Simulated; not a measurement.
**Te on Rh(100), ontop start, 2x2 cell: work function, bands and core levels**

What would XPS and UPS show for Te on Rh(100), ontop start, 2x2 cell? Spin–orbit coupling is left out of the bands throughout.

Method: DFT, PBE, plane-wave PAW, scalar-relativistic; PAW set soft_1.

## 1. Starting point

The cell holds 5 atoms: 5 Rh. Cell: a = 2.708 Å, b = 2.708 Å, c = 22.660 Å, α = 90.0°, β = 90.0°, γ = 90.0°. It derives from Rh. Vacuum lies along c.

## 2. The clean face

The clean face is the reference for what the added atoms change.

Contents of input.yaml:

```yaml
crystal:
  lattice:
    - [2.7082189719, 0.0, 0.0]
    - [0.0, 2.7082189719, 0.0]
    - [0.0, 0.0, 22.66]
  atoms:
    - { symbol: Rh, position: [0.0, 0.0, 0.6690203] }
    - { symbol: Rh, position: [0.5, 0.5, 0.58451015] }
    - { symbol: Rh, position: [0.0, 0.0, 0.5] }
    - { symbol: Rh, position: [0.5, 0.5, 0.41548985] }
    - { symbol: Rh, position: [0.0, 0.0, 0.3309797] }
kpoints:
  mp_grid: { grid: [14, 14, 1] }
scf:
  occupations: { method: fermi_dirac, width: 0.05 }
  n_extra_bands: 12
hamiltonian:
  xc: pbe
  pseudopotentials: { kind: paw, paw: { folder: soft_1 } }
output:
  forces: true
  write_potential: true
  volumetric_format: []
  dos:
    projected: true
    de: 0.05
    e_range: [-30, 12]
    method: { smearing: { sigma: 0.1, scheme: gaussian } }
efield:
  axis: 3
  dipole_correction: true
relax:
  f_tol: 0.03
  max_steps: 50
  constraints: [{ sites: [2, 3, 4] }]
```

Command:

```console
$ dft run input.yaml --threads 8 --pin off --max-ram 23552MiB --backend cpu --events-out ev --progress --plain --runs-dir out
```

Numbers of over 12 decimals in the logs are rounded to 6 here.

The log of the run:

```text
scf.n_extra_bands = 12 over 43 filled bands (N_el = 85.0): the run solves 55 bands
Engine: dft, aarch64-unknown-linux-gnu
Pseudopotentials: kind: paw
Pseudopotential: Rh, paw, valence charge 17, recommended cutoff 420 eV (normal), soft_1/Rh.paw
Functional definition: PBE
  parameter kappa = 0.804
  parameter beta = 0.066725
  exchange = pbe_x(kappa = kappa, mu = beta*pi^2/3)
  correlation = pbe_c(beta = beta)
Crystal: 5 atoms, lattice volume = 166.199 Å³
Basis set: ecut = 420 eV, 3287 PW (Γ), exchange–correlation on 40×40×320 points (8 copies of the dense FFT grid, shifted against one another)
Bands: 55, of which v1, the nominal top of the filled ones, is band 43 counted from 1 (42 counted from 0)
Symmetry: 8 space group operations
k-points: 36 of 196
Non-local potential: Rh, projectors of the file, l = 0: 3, l = 1: 2, l = 2: 2, l = 3: 1
PAW form: soft (Blöchl's): semilocal exchange-correlation on the pseudo side does not see the compensation charge
PAW one-centre angular grid: Rh, 590 points (default); XC on 64 Gauss nodes
Initial density: superposition of atomic densities (neutral atoms: chi_scale 0, normalization atom)
Initial wavefunctions: pseudopotential atomic-orbital guess
Functional: x = pbe(κ = 0.804, μ = 0.219515), c = pbe(β = 0.066725)
SCF iter   1: F=—  HF=-32014.658746 eV  |F-HF|=—  |Δ(HF+E_count)|=         —  Δρ=6.47e-2  dr2=7.75e0  ethr=3.10e-3  p=-0.000 e·Å  D=-7.23e-14 V/Å  ΔV_dip=0.00 eV  dr2_dipole=2.41e-8  V_vac-E_F(+/−)=5.78/5.78 eV  ⟨swp⟩=8.5  Hψ=8814  notcnv=0  defer=31
efield: sawtooth ramp at fractional position 0.9500 (placed from the atoms, in the widest stretch of the axis that holds none; the zero of the levels goes with the place), width 0.1000; the density the first Hamiltonian is built on has a dipole p = -0.000 e·Å; the dipole correction subtracts the counter field D = -7.23e-14 V/Å, which shifts the + side's vacuum level by +0.00 eV against the − side's; the planar-averaged density in the ramp window peaks in size at 6.7e-6 e/Å³
preconditioner: auto → LDOS  [metal: Δε(μ)=0.012 eV  Ē_g=7.346 eV  σ=0.050 eV  W_gap=0.06  n_scr=36 (ndim 8)  ℏωp=19.3 eV  f_vac=0.513  D(μ)=8.44/eV (n_scr^D=80)  β→1.0]
SCF iter   2: F=—  HF=-32015.543673 eV  |F-HF|=—  |Δ(HF+E_count)|=   8.85e-1  Δρ=7.73e-2  dr2=1.04e1  ethr=3.10e-3  p=-0.000 e·Å  D=-3.24e-5 V/Å  ΔV_dip=0.00 eV  dr2_dipole=9.58e-7  V_vac-E_F(+/−)=5.06/5.06 eV  ⟨swp⟩=3.1  Hψ=5316  notcnv=0  defer=90
SCF iter   3: F=—  HF=-32012.498205 eV  |F-HF|=—  |Δ(HF+E_count)|=    3.05e0  Δρ=1.06e-2  dr2=1.36e-1  ethr=3.10e-3  p=-0.000 e·Å  D=-5.42e-6 V/Å  ΔV_dip=0.00 eV  dr2_dipole=8.93e-8  V_vac-E_F(+/−)=5.28/5.28 eV  ⟨swp⟩=2.3  Hψ=4095  notcnv=0  defer=100
SCF iter   4: F=—  HF=-32012.453349 eV  |F-HF|=—  |Δ(HF+E_count)|=   4.49e-2  Δρ=1.93e-3  dr2=1.16e-2  ethr=1.61e-4  p=0.000 e·Å  D=1.69e-5 V/Å  ΔV_dip=-0.00 eV  dr2_dipole=3.02e-8  V_vac-E_F(+/−)=5.16/5.16 eV  ⟨swp⟩=3.5  Hψ=4800  notcnv=0  defer=100
SCF iter   5: F=—  HF=-32012.452553 eV  |F-HF|=—  |Δ(HF+E_count)|=   7.96e-4  Δρ=8.39e-4  dr2=1.71e-3  ethr=1.36e-5  p=0.000 e·Å  D=8.95e-6 V/Å  ΔV_dip=-0.00 eV  dr2_dipole=1.40e-10  V_vac-E_F(+/−)=5.14/5.14 eV  ⟨swp⟩=2.0  Hψ=2949  notcnv=0  defer=100
SCF iter   6: F=—  HF=-32012.452522 eV  |F-HF|=—  |Δ(HF+E_count)|=   3.08e-5  Δρ=2.46e-4  dr2=3.56e-4  ethr=2.01e-6  p=0.000 e·Å  D=3.22e-6 V/Å  ΔV_dip=-0.00 eV  dr2_dipole=2.11e-10  V_vac-E_F(+/−)=5.11/5.11 eV  ⟨swp⟩=2.9  Hψ=3961  notcnv=0  defer=100
SCF iter   7: F=—  HF=-32012.452534 eV  |F-HF|=—  |Δ(HF+E_count)|=   1.24e-5  Δρ=1.32e-4  dr2=2.61e-5  ethr=4.19e-7  p=0.000 e·Å  D=4.42e-7 V/Å  ΔV_dip=-0.00 eV  dr2_dipole=7.48e-11  V_vac-E_F(+/−)=5.09/5.09 eV  ⟨swp⟩=2.0  Hψ=2795  notcnv=0  defer=100
SCF iter   8: F=-32012.452533 eV  HF=-32012.452533 eV  |F-HF|=3.85e-7  |Δ(HF+E_count)|=   1.28e-6  Δρ=3.39e-5  dr2=2.53e-6  ethr=2.65e-8  p=-0.000 e·Å  D=-2.11e-8 V/Å  ΔV_dip=0.00 eV  dr2_dipole=5.24e-11  V_vac-E_F(+/−)=5.09/5.09 eV  ⟨swp⟩=18.1  Hψ=17670  notcnv=0
SCF 1 converged in 8 iterations: F = -32012.452533 eV  dr2 = 2.53e-6
  greatest PAW one-centre occupation: 1.000 electrons in one spin orbital (limit 2), on the Rh atom at site 2 (counted from 0), in its partial waves of l = 0
relax step   1: F+E_penalty+E_count = -32012.45253267 eV  Δ(F+E_penalty+E_count) = +0.000e0 eV  max|allowed force component| = 6.106e-1 eV/Å  Δτ_max = 0.0000 Å  (8 SCF iters, dr2 threshold 2.25e-5 eV, accepted)
Initial density: handed on by an earlier stage of this run
Initial wavefunctions: those handed on with the density
iter 1 solved again at ethr=1.67e-3 eV; its pass at ethr=3.10e-3 eV (dr2=1.42e0 eV) is discarded
SCF iter   1: F=—  HF=-32012.491549 eV  |F-HF|=—  |Δ(HF+E_count)|=         —  Δρ=1.01e-2  dr2=1.20e0  ethr=1.67e-3  p=0.000 e·Å  D=3.97e-5 V/Å  ΔV_dip=-0.00 eV  dr2_dipole=4.68e-1  V_vac-E_F(+/−)=5.06/5.06 eV  ⟨swp⟩=1.0  Hψ=6887  notcnv=0  defer=87
efield: sawtooth ramp at fractional position 0.9500 (handed on by an earlier solve), width 0.1000; the density the first Hamiltonian is built on has a dipole p = 0.000 e·Å; the dipole correction subtracts the counter field D = 3.97e-5 V/Å, which shifts the + side's vacuum level by -0.00 eV against the − side's; the planar-averaged density in the ramp window peaks in size at 6.5e-5 e/Å³
preconditioner: auto → LDOS  [metal: Δε(μ)=0.015 eV  Ē_g=7.179 eV  σ=0.050 eV  W_gap=0.08  n_scr=36 (ndim 8)  ℏωp=19.3 eV  f_vac=0.523  D(μ)=8.85/eV (n_scr^D=82)  β→1.0]
SCF iter   2: F=—  HF=-32012.478859 eV  |F-HF|=—  |Δ(HF+E_count)|=   1.27e-2  Δρ=3.65e-3  dr2=2.71e-2  ethr=1.41e-3  p=-0.002 e·Å  D=-2.43e-3 V/Å  ΔV_dip=0.06 eV  dr2_dipole=2.54e-3  V_vac-E_F(+/−)=5.15/5.09 eV  ⟨swp⟩=2.0  Hψ=2099  notcnv=0  defer=87
SCF iter   3: F=—  HF=-32012.475040 eV  |F-HF|=—  |Δ(HF+E_count)|=   3.82e-3  Δρ=2.62e-3  dr2=1.43e-2  ethr=3.19e-5  p=0.001 e·Å  D=1.39e-3 V/Å  ΔV_dip=-0.03 eV  dr2_dipole=2.06e-3  V_vac-E_F(+/−)=5.05/5.08 eV  ⟨swp⟩=3.0  Hψ=4491  notcnv=0  defer=90
SCF iter   4: F=—  HF=-32012.471981 eV  |F-HF|=—  |Δ(HF+E_count)|=   3.06e-3  Δρ=4.35e-4  dr2=7.56e-4  ethr=1.68e-5  p=-0.001 e·Å  D=-6.48e-4 V/Å  ΔV_dip=0.01 eV  dr2_dipole=2.03e-6  V_vac-E_F(+/−)=5.10/5.09 eV  ⟨swp⟩=2.1  Hψ=3319  notcnv=0  defer=94
SCF iter   5: F=—  HF=-32012.471960 eV  |F-HF|=—  |Δ(HF+E_count)|=   2.14e-5  Δρ=2.14e-4  dr2=1.94e-4  ethr=8.90e-7  p=-0.001 e·Å  D=-9.25e-4 V/Å  ΔV_dip=0.02 eV  dr2_dipole=2.10e-6  V_vac-E_F(+/−)=5.11/5.08 eV  ⟨swp⟩=2.4  Hψ=2950  notcnv=0  defer=94
SCF iter   6: F=-32012.471948 eV  HF=-32012.471962 eV  |F-HF|=1.45e-5  |Δ(HF+E_count)|=   2.85e-6  Δρ=7.10e-5  dr2=1.89e-5  ethr=2.74e-8  p=-0.001 e·Å  D=-1.05e-3 V/Å  ΔV_dip=0.02 eV  dr2_dipole=2.34e-7  V_vac-E_F(+/−)=5.11/5.08 eV  ⟨swp⟩=17.2  Hψ=18811  notcnv=0
SCF 2 converged in 6 iterations: F = -32012.471948 eV  dr2 = 1.89e-5
  greatest PAW one-centre occupation: 1.000 electrons in one spin orbital (limit 2), on the Rh atom at site 1 (counted from 0), in its partial waves of l = 0
relax step   2: F+E_penalty+E_count = -32012.47194787 eV  Δ(F+E_penalty+E_count) = -1.942e-2 eV  max|allowed force component| = 3.685e-1 eV/Å  Δτ_max = 0.1221 Å  (6 SCF iters, dr2 threshold 2.33e-5 eV, accepted)
SCF iter   1: F=—  HF=-32012.483100 eV  |F-HF|=—  |Δ(HF+E_count)|=         —  Δρ=4.17e-3  dr2=1.69e-1  ethr=2.98e-3  p=-0.001 e·Å  D=-1.08e-3 V/Å  ΔV_dip=0.02 eV  dr2_dipole=5.80e-2  V_vac-E_F(+/−)=5.12/5.09 eV  ⟨swp⟩=3.7  Hψ=3403  notcnv=0  defer=87
efield: sawtooth ramp at fractional position 0.9500 (handed on by an earlier solve), width 0.1000; the density the first Hamiltonian is built on has a dipole p = -0.001 e·Å; the dipole correction subtracts the counter field D = -1.08e-3 V/Å, which shifts the + side's vacuum level by +0.02 eV against the − side's; the planar-averaged density in the ramp window peaks in size at 5.5e-5 e/Å³
preconditioner: auto → LDOS  [metal: Δε(μ)=0.016 eV  Ē_g=7.141 eV  σ=0.050 eV  W_gap=0.08  n_scr=36 (ndim 8)  ℏωp=19.3 eV  f_vac=0.520  D(μ)=8.90/eV (n_scr^D=82)  β→1.0]
SCF iter   2: F=—  HF=-32012.481762 eV  |F-HF|=—  |Δ(HF+E_count)|=   1.34e-3  Δρ=1.42e-3  dr2=9.64e-3  ethr=1.99e-4  p=0.000 e·Å  D=4.90e-4 V/Å  ΔV_dip=-0.01 eV  dr2_dipole=3.39e-3  V_vac-E_F(+/−)=5.07/5.08 eV  ⟨swp⟩=2.4  Hψ=2660  notcnv=0  defer=94
SCF iter   3: F=—  HF=-32012.480759 eV  |F-HF|=—  |Δ(HF+E_count)|=   1.00e-3  Δρ=1.18e-3  dr2=2.90e-3  ethr=1.13e-5  p=-0.002 e·Å  D=-2.01e-3 V/Å  ΔV_dip=0.05 eV  dr2_dipole=3.67e-4  V_vac-E_F(+/−)=5.13/5.08 eV  ⟨swp⟩=3.0  Hψ=3907  notcnv=0  defer=94
SCF iter   4: F=—  HF=-32012.480239 eV  |F-HF|=—  |Δ(HF+E_count)|=   5.20e-4  Δρ=4.24e-4  dr2=4.25e-4  ethr=3.41e-6  p=-0.001 e·Å  D=-1.41e-3 V/Å  ΔV_dip=0.03 eV  dr2_dipole=1.04e-4  V_vac-E_F(+/−)=5.11/5.08 eV  ⟨swp⟩=2.0  Hψ=2817  notcnv=0  defer=94
SCF iter   5: F=—  HF=-32012.480184 eV  |F-HF|=—  |Δ(HF+E_count)|=   5.51e-5  Δρ=1.28e-4  dr2=5.07e-5  ethr=5.00e-7  p=-0.001 e·Å  D=-1.07e-3 V/Å  ΔV_dip=0.02 eV  dr2_dipole=5.25e-6  V_vac-E_F(+/−)=5.10/5.08 eV  ⟨swp⟩=2.0  Hψ=3065  notcnv=0  defer=94
SCF iter   6: F=-32012.480173 eV  HF=-32012.480178 eV  |F-HF|=5.24e-6  |Δ(HF+E_count)|=   6.08e-6  Δρ=4.44e-5  dr2=6.61e-6  ethr=9.99e-9  p=-0.001 e·Å  D=-1.03e-3 V/Å  ΔV_dip=0.02 eV  dr2_dipole=1.60e-7  V_vac-E_F(+/−)=5.10/5.08 eV  ⟨swp⟩=17.8  Hψ=17804  notcnv=0
SCF 3 converged in 6 iterations: F = -32012.480173 eV  dr2 = 6.61e-6
  Residual-converged pass: ⟨swp⟩=1.0  Hψ=2124  notcnv=0  max |occ|·‖R‖ = 7.0e-9 eV (tolerance 1.0e-8 eV)  dr2=6.61e-6  dr2_onsite=2.64e-7  max |Δocc| = 6.3e-11
relax step   3: F+E_penalty+E_count = -32012.48017266 eV  Δ(F+E_penalty+E_count) = -8.225e-3 eV  max|allowed force component| = 2.231e-2 eV/Å  Δτ_max = 0.0539 Å  (6 SCF iters, dr2 threshold 8.49e-6 eV, accepted)
iter 1 solved again at ethr=7.75e-9 eV; its pass at ethr=3.10e-3 eV (dr2=6.59e-6 eV) is discarded
SCF iter   1: F=—  HF=-32012.480176 eV  |F-HF|=—  |Δ(HF+E_count)|=         —  Δρ=4.43e-5  dr2=6.59e-6  ethr=7.75e-9  p=-0.001 e·Å  D=-1.03e-3 V/Å  ΔV_dip=0.02 eV  dr2_dipole=1.56e-7  V_vac-E_F(+/−)=5.10/5.08 eV  ⟨swp⟩=1.0  Hψ=4896  notcnv=0
efield: sawtooth ramp at fractional position 0.9500 (handed on by an earlier solve), width 0.1000; the density the first Hamiltonian is built on has a dipole p = -0.001 e·Å; the dipole correction subtracts the counter field D = -1.03e-3 V/Å, which shifts the + side's vacuum level by +0.02 eV against the − side's; the planar-averaged density in the ramp window peaks in size at 5.3e-5 e/Å³
preconditioner: auto → LDOS  [metal: Δε(μ)=0.009 eV  Ē_g=7.148 eV  σ=0.050 eV  W_gap=0.04  n_scr=36 (ndim 8)  ℏωp=19.3 eV  f_vac=0.520  D(μ)=8.95/eV (n_scr^D=82)  β→1.0]
SCF iter   2: F=—  HF=-32012.480179 eV  |F-HF|=—  |Δ(HF+E_count)|=   2.18e-6  Δρ=2.27e-5  dr2=2.24e-6  ethr=7.75e-9  p=-0.001 e·Å  D=-9.66e-4 V/Å  ΔV_dip=0.02 eV  dr2_dipole=2.04e-7  V_vac-E_F(+/−)=5.10/5.08 eV  ⟨swp⟩=2.0  Hψ=2729  notcnv=0
SCF iter   3: F=—  HF=-32012.480178 eV  |F-HF|=—  |Δ(HF+E_count)|=   1.65e-7  Δρ=1.20e-5  dr2=4.53e-7  ethr=2.64e-9  p=-0.001 e·Å  D=-9.96e-4 V/Å  ΔV_dip=0.02 eV  dr2_dipole=2.92e-10  V_vac-E_F(+/−)=5.10/5.08 eV  ⟨swp⟩=2.0  Hψ=2820  notcnv=0
SCF iter   4: F=-32012.480178 eV  HF=-32012.480178 eV  |F-HF|=2.43e-8  |Δ(HF+E_count)|=   6.65e-8  Δρ=3.75e-6  dr2=4.81e-8  ethr=1.18e-10  p=-0.001 e·Å  D=-9.91e-4 V/Å  ΔV_dip=0.02 eV  dr2_dipole=3.58e-10  V_vac-E_F(+/−)=5.10/5.08 eV  ⟨swp⟩=10.9  Hψ=15105  notcnv=0
SCF 4 converged in 4 iterations: F = -32012.480178 eV  dr2 = 4.81e-8
relax step   4: F+E_penalty+E_count = -32012.48017847 eV  Δ(F+E_penalty+E_count) = -5.812e-6 eV  max|allowed force component| = 2.255e-2 eV/Å  Δτ_max = 0.0000 Å  (4 SCF iters, accepted)
NSCF: frozen V_eff on 36 k-points
the band table was solved once a step of the walk had ended and its energy, with any forces and stress, was formed, with the checks that follow a solve (9689 applications of the Hamiltonian). They found nothing against the state; the energy, forces and stress were not computed again (output.eigenvalues in the input reference)
WARN: The output density's exchange-correlation potential varies sharply where the density is thin. Do not read a vacuum level from v_tot or v_xc, or from such a field of the output density. On a cell that repeats whose density bears no net charge and no dipole along the vacuum's axis use v_es (v_loc + v_h of the components); under efield.dipole_correction with no amplitude use v_es + v_field, which holds any externa [...]
SCF converged after 4 iterations
Free energy (F): -32012.480178 eV
Harris-Foulkes:  -32012.480178 eV  (|F-HF|=2.43e-8)
Internal energy: -32012.407748 eV  (E = F + TS)
E sigma→0 (E₀):  -32012.443963 eV
Entropy (-TS):   -0.072430 eV (-14.486 meV/atom)
Fermi energy:    6.292338 eV
Dipole field:    D = -0.000963 V/Å  (p = -0.000884 e·Å, saw-weighted, corrected)
Work function:   Φ+ = 5.1024 eV   Φ− = 5.0806 eV
Levels:          The Fermi level and band energies are counted from a zero that moves with the ramp; work functions are not
--- Per-component energies (eV) ---
  E_band       = -1766.640610
  E_kinetic    = 2679.207883
  E_local      = -122770.122440  (includes V_loc(G=0)·N_el)
  E_nonlocal   = 1494.747271
  E_hartree    = 59767.082806
  E_xc         = -1004.175591
  E_vxc        = -1259.510423  (∫ρ·V_xc dr)
  E_paw        = -18017.215852  (= ΣΔE_a)
  E_vpaw       = -1445.154032  (= ΣTr[D̂ρ^β])
  E_aug_tail   = 0.000502  (compensation charges beyond the density's cutoff)
  E_efield     = 0.000000  (sawtooth field / dipole correction)
  E_vefield    = -0.000774  (∫n·V_field dr)
  E_ewald      = 45838.067674
  E_smearing   = -0.072430  (= −TS)
  E_closure    = 0.000000  (closes the sum)
  Σ components = -32012.480178   (vs F -32012.480178, Δ=0.00e0)
--- Forces (eV/Å), atoms counted from 1 ---
  atom   1  Rh    -0.00000000     0.00000000     0.00967799
  atom   2  Rh     0.00000000     0.00000000    -0.02255157
  atom   3  Rh    -0.00000000     0.00000000    -0.01371949
  atom   4  Rh    -0.00000000     0.00000000    -0.58224058
  atom   5  Rh    -0.00000000     0.00000000     0.60890465
  max |Σ_I F_I| component: 7.10e-5 eV/Å
--- Band table (eV; the first three rows and the last of 36) ---
  k-point 0: bands = [... 39 lower, 5.4284, 5.7574, 5.8262, 6.3079, 6.4251, 6.4251, 6.7710, 6.8814, ... 8 higher]
  k-point 1: bands = [... 39 lower, 5.3866, 5.8432, 6.0430, 6.0647, 6.1973, 6.6113, 6.6594, 6.6915, ... 8 higher]
  k-point 2: bands = [... 39 lower, 5.2806, 5.7064, 5.7242, 5.7778, 5.8979, 6.5073, 6.5130, 6.8610, ... 8 higher]
  k-point 35: bands = [... 39 lower, 6.6792, 7.1626, 7.2394, 7.2580, 7.6684, 7.7648, 10.5202, 10.5202, ... 8 higher]
--- Relaxed structure (4 steps of the walk, 4 accepted, 0 SCFs on fresh bases) ---
  F+E_penalty+E_count = -32012.48017847 eV   max|allowed force component| = 2.255e-2 eV/Å
  atoms:
    - { symbol: Rh, position: [0, 0.0, 0.666010] }
    - { symbol: Rh, position: [0.5, 0.5, 0.585431] }
    - { symbol: Rh, position: [0.0, 0.0, 0.500000] }
    - { symbol: Rh, position: [0.5, 0.5, 0.415490] }
    - { symbol: Rh, position: [0.0, 0.0, 0.3309797] }
```

It took 14 s on 8 threads of Arm Neoverse V2, shared host; peak memory 0.87 GiB.

Step by step:

| step | energy less that of the first step (eV) | largest force component (eV/Å) |
| --- | --- | --- |
| 1 | 0.0000 | 0.6106 |
| 2 | -0.0194 | 0.3685 |
| 3 | -0.0276 | 0.0223 |
| 4 | -0.0276 | 0.0226 |

Forces are held to the 8 operations that the run works with; a distortion that breaks them can't arise in this run.

The atoms that moved most (Å):

```csv
atom,dx,dy,dz,length
Rh1,0.000,0.000,-0.068,0.068
Rh2,0.000,0.000,0.021,0.021
```

The relaxed structure:

```xyz
5
Lattice="2.7082 0.0000 0.0000 0.0000 2.7082 0.0000 0.0000 0.0000 22.6600" Properties=species:S:1:pos:R:3
Rh    0.0000    0.0000   15.0918
Rh    1.3541    1.3541   13.2659
Rh    0.0000    0.0000   11.3300
Rh    1.3541    1.3541    9.4150
Rh    0.0000    0.0000    7.5000
```

Numbers from this step:

```
free energy                                    : -32012.4802 eV
energy at zero smearing                        : -32012.4440 eV
smearing term TS                               : 0.07243 eV
Fermi energy                                   : 6.292 eV
symmetry operations                            : 8
zero of energy                                 : Fermi level
share of occupied states in no projected shell : 0.0111 of the occupied states in the window
DOS at the Fermi level                         : 8.877 states/eV/cell
work function, upper face                      : 5.103 eV
work function, lower face                      : 5.08 eV
```

This run's widths, added to any smearing of the DOS itself: Gaussian 0.6 eV, Lorentzian 0.2 eV plus 0.05 an eV of depth. Intensity against binding energy, zero at the Fermi level; values in % of the maximum within 13 eV:

```
binding energy (eV)  21.2 eV  150 eV  1486.7 eV  8047.8 eV  9251.7 eV
               -1.0     3.68    3.70       3.69       3.74       3.76
               -0.5     10.5    10.6       10.5       10.6       10.6
                0.0     49.9    50.2       49.9       50.2       50.3
                0.5     90.5    90.9       90.5       90.7       90.7
                1.0     95.9    96.2       95.8       95.5       95.4
                1.5     92.2    92.4       92.2       92.2       92.2
                2.0     96.4    96.9       96.1       96.1       96.1
                2.5     99.8    99.9       99.8       99.9       99.9
                3.0     89.9    89.5       90.1       90.3       90.3
                3.5     77.2    76.8       77.9       79.4       79.7
                4.0     74.0    74.2       74.6       78.0       78.9
                4.5     76.6    77.4       77.4       85.0       87.0
                5.0     66.7    68.0       67.9       78.9       81.9
                5.5     42.3    43.7       43.7       55.5       58.6
                6.0     17.2    18.4       18.3       27.6       30.0
                6.5     6.41    7.19       7.08       13.1       14.6
                7.0     3.38    3.90       3.83       7.75       8.77
                7.5     2.20    2.46       2.43       4.37       4.88
                8.0     1.59    1.69       1.67       2.43       2.63
                8.5     1.22    1.26       1.26       1.65       1.75
                9.0    0.968   0.999      0.997       1.25       1.31
```

The planar mean, electrostatic potential oscillates, so the rows of the table below give means over windows of 1.84 Å about each position, cut where the curve ends. Its maxima inside the range that stand out by 2 % of the span (Å: eV): 8.5: -2.97, 10.3: -3.24, 12.3: -2.94, 14.2: -4.35. Its minima: 7.5: -19.8, 9.3: -20.0, 11.3: -20.1, 13.3: -20.1, 15.2: -19.7.

From the Fermi level. Planar mean, electrostatic potential against z; means over each step:

z (Å), planar mean, electrostatic potential (eV) and a bar from the least value:
```
     0.92        5.1 ##############################
     2.76        5.1 ##############################
     4.60        5.0 ##############################
     6.44       -2.3 ##################
     8.28      -11.6 ##
    10.12      -12.0 #
    11.96      -11.8 ##
    13.80      -12.8 
    15.64       -8.7 #######
    17.48        4.9 ##############################
    19.32        5.1 ##############################
    21.16        5.1 ##############################
```

The spectra weight each projected shell by its atomic cross section (Dirac–Hartree–Slater) and angular factor, for unpolarised light with the analyser at 54.7° from the beam. Broadening, on top of any smearing of the DOS itself: a Gaussian of 0.6 eV and a Lorentzian of 0.2 eV plus 0.05 times the binding energy (full widths), Fermi edge at 20 K. Each atom is damped by exp[−depth/(λ cos θ)], θ = 0° from the normal, λ from the universal curve. Curves are cut 10 eV under the photon energy, above any shell that the free atom's threshold puts out of reach, or at the lower edge of the window: 9.1 eV at 21.2 eV, 9.1 eV at 150 eV, 9.1 eV at 1486.7 eV, 9.1 eV at 8047.8 eV and 9.1 eV at 9251.7 eV. Dipole terms alone, which is rough above 3 keV; no background, satellites or final-state effects.

How the area divides among the shells (%):

```
shell  21.2 eV  150 eV  1486.7 eV  8047.8 eV  9251.7 eV
Rh 5s      0.0     1.8        1.5       13.6       16.5
Rh 4d     99.9    98.1       98.4       86.0       83.1
```

Cross sections used, in Mb an electron:

| shell | 21.2 eV | 150 eV | 1486.7 eV | 8047.8 eV | 9251.7 eV |
| --- | --- | --- | --- | --- | --- |
| Rh 5s | 0.015 | 0.0092 | 2.5e-4 | 9.4e-6 | 6.9e-6 |
| Rh 4d | 3.0 | 0.045 | 0.0015 | 5.4e-6 | 3.2e-6 |

At the Fermi level the DOS is 8.88 states/eV a cell, and on the broadened curves Rh 4d holds 95 % of the total there.

[end of part 1 of 5]

[Logs are printed without paths, hosts, clocks, repeated set-up lines and the standing remarks that a program may print on its own settings, such as how far it seeks lower states.]

[Hosts, paths, dates, database ids (printed as entryN), source tags and the programs' standing remarks are cut or masked in the printed files.]

[Maps of the electrostatic potential energy from the program leave out the sawtooth potential of an applied field or a dipole correction, so their vacuum need not be flat; work functions include it.]
